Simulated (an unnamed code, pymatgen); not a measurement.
**SrB4Au3: diffraction from a script**

Wanted: positions, intensities and indices of the lines of SrB4Au3. A made-up structure: cell and coordinates come from a PBE relaxation of a made-up starting structure.

Library: pymatgen 2026.9.24; kinematic powder X-ray diffraction, neutral independent atoms without anomalous dispersion, Lorentz-polarisation factor of an unpolarised beam without monochromator. For the neutron runs: kinematic powder neutron diffraction, constant wavelength, bound coherent scattering lengths of natural elements, Lorentz factor 1/(sin² θ cos θ), nuclear scattering alone.

## Run 1: X-rays of λ = 1 Å

Contents of run.py:

```python
from pymatgen.analysis.diffraction.xrd import XRDCalculator
from pymatgen.core import Lattice, Structure

s = Structure.from_spacegroup(
    "P4/mmm", Lattice.tetragonal(4.30292, 6.46661),
    ["Au", "Au", "Sr", "B"],
    [[0, 0, 0],
     [0.5, 0.5, 0.7489],
     [0, 0, 0.5],
     [0.5, 0, 0.86554]], tol=1e-3)
print(s.composition.formula, "|", len(s), "sites | density %.3f g/cm^3" % s.density)
calc = XRDCalculator(wavelength=1, debye_waller_factors={"Au": 0.65, "Sr": 0.93, "B": 1.17})
pat = calc.get_pattern(s, two_theta_range=(0, 45))
print("2theta      d       I   hkl x multiplicity")
for tt, d, i, hkls in zip(pat.x, pat.d_hkls, pat.y, pat.hkls):
    if i >= 1:
        print("%7.3f %7.4f %7.2f  " % (tt, d, i) + " ".join("(" + " ".join(map(str, h["hkl"])) + ")x%d" % h["multiplicity"] for h in hkls))
```

```console
$ python run.py
```

```text
Sr1 B4 Au3 | 8 sites | density 10.010 g/cm^3
2theta      d       I   hkl x multiplicity
  8.869  6.4666    8.36  (0 0 1)x2
 13.346  4.3029    4.43  (1 0 0)x4
 16.046  3.5823    6.14  (1 0 1)x8
 17.792  3.2333    1.24  (0 0 2)x2
 18.917  3.0426   69.01  (1 1 0)x4
 20.927  2.7531    1.87  (1 1 1)x8
 22.306  2.5849  100.00  (1 0 2)x8
 26.082  2.2158    1.65  (1 1 2)x8
 26.877  2.1515   32.51  (2 0 0)x4
 28.355  2.0414    1.82  (2 0 1)x8
 30.073  1.9272    1.02  (1 0 3)x8
 30.120  1.9243    1.19  (2 1 0)x8
 31.459  1.8444    2.20  (2 1 1)x16
 32.419  1.7912    1.01  (2 0 2)x8
 33.031  1.7589    1.44  (1 1 3)x8
 35.200  1.6536   53.17  (2 1 2)x16
 36.032  1.6167    5.74  (0 0 4)x2
 38.375  1.5213   10.79  (2 2 0)x4
 41.003  1.4276   17.24  (1 1 4)x8
 43.118  1.3607   12.65  (3 1 0)x8
 44.836  1.3111   11.85  (3 0 2)x8
```

Run time: 1.4 s on 4 threads of Arm Neoverse V1, on a shared host, peak memory 0.17 GiB.

21 lines are printed; the strongest is 102 at 22.31° (d = 2.585 Å).

## Run 2: neutrons of λ = 1.1545 Å (absorption by B left out)

File run.py:

```python
from pymatgen.analysis.diffraction.neutron import NDCalculator
from pymatgen.core import Lattice, Structure

s = Structure.from_spacegroup(
    "P4/mmm", Lattice.tetragonal(4.30292, 6.46661),
    ["Au", "Au", "Sr", "B"],
    [[0, 0, 0],
     [0.5, 0.5, 0.7489],
     [0, 0, 0.5],
     [0.5, 0, 0.86554]], tol=1e-3)
print(s.composition.formula, "|", len(s), "sites | density %.3f g/cm^3" % s.density)
calc = NDCalculator(wavelength=1.1545, debye_waller_factors={"Au": 0.67, "Sr": 0.93, "B": 1.42})
pat = calc.get_pattern(s, two_theta_range=(0, 65))
print("2theta      d       I   hkl x multiplicity")
for tt, d, i, hkls in zip(pat.x, pat.d_hkls, pat.y, pat.hkls):
    if i >= 0.1:
        print("%7.3f %7.4f %7.2f  " % (tt, d, i) + " ".join("(" + " ".join(map(str, h["hkl"])) + ")x%d" % h["multiplicity"] for h in hkls))
```

```console
$ python run.py
```

```text
Sr1 B4 Au3 | 8 sites | density 10.010 g/cm^3
2theta      d       I   hkl x multiplicity
 10.243  6.4666   37.85  (0 0 1)x2
 18.546  3.5823    0.12  (1 0 1)x8
 20.569  3.2333    0.43  (0 0 2)x2
 21.873  3.0426    6.47  (1 1 0)x4
 24.206  2.7531   22.14  (1 1 1)x8
 25.808  2.5849  100.00  (1 0 2)x8
 30.201  2.2158    0.24  (1 1 2)x8
 31.067  2.1555    4.76  (0 0 3)x2
 31.127  2.1515   96.89  (2 0 0)x4
 32.851  2.0414   13.67  (2 0 1)x8
 37.601  1.7912    0.51  (2 0 2)x8
 38.318  1.7589   15.43  (1 1 3)x8
 40.863  1.6536   78.68  (2 1 2)x16
 41.840  1.6167    1.18  (0 0 4)x2
 44.554  1.5228    8.34  (2 0 3)x8
 44.598  1.5213   45.24  (2 2 0)x4
 45.884  1.4809    6.54  (2 2 1)x8
 47.699  1.4276   76.53  (1 1 4)x8
 49.586  1.3766    0.29  (2 2 2)x8
 50.204  1.3607    3.25  (3 1 0)x8
 51.382  1.3315    7.95  (3 1 1)x16
 52.244  1.3111   23.86  (3 0 2)x8
 53.017  1.2933    0.48  (0 0 5)x2
 53.056  1.2924    3.31  (2 0 4)x8
 55.346  1.2429    4.88  (2 2 3)x8
 58.022  1.1903    1.83  (1 1 5)x8
 60.223  1.1506   10.98  (3 1 3)x16
 62.074  1.1196   33.70  (3 2 2)x16
 62.768  1.1085    1.24  (2 0 5)x8
 62.803  1.1079    2.65  (2 2 4)x8
 64.769  1.0778    0.13  (0 0 6)x2
 64.907  1.0757   20.00  (4 0 0)x4
```

Time and hardware: 1.4 s on 4 threads of Arm Neoverse V1 (shared host), peak memory 0.17 GiB.

32 lines are printed; the strongest is 102 at 25.81° (d = 2.585 Å).

**Reading.** The cell of run 1 is tetragonal, P4/mmm. In the true structure no condition holds for general hkl: the lattice is primitive. The space group sets no further condition on zones or rows. Absences alone leave P4, P-4, P4/m, P422, P4mm, P-42m, P-4m2 and P4/mmm; intensities must choose among them.

[Logs are printed without paths, hosts, clocks, repeated set-up lines and the standing remarks that a program may print on its own settings, such as how far it seeks lower states.]

[A formula made up here can match a known compound.]
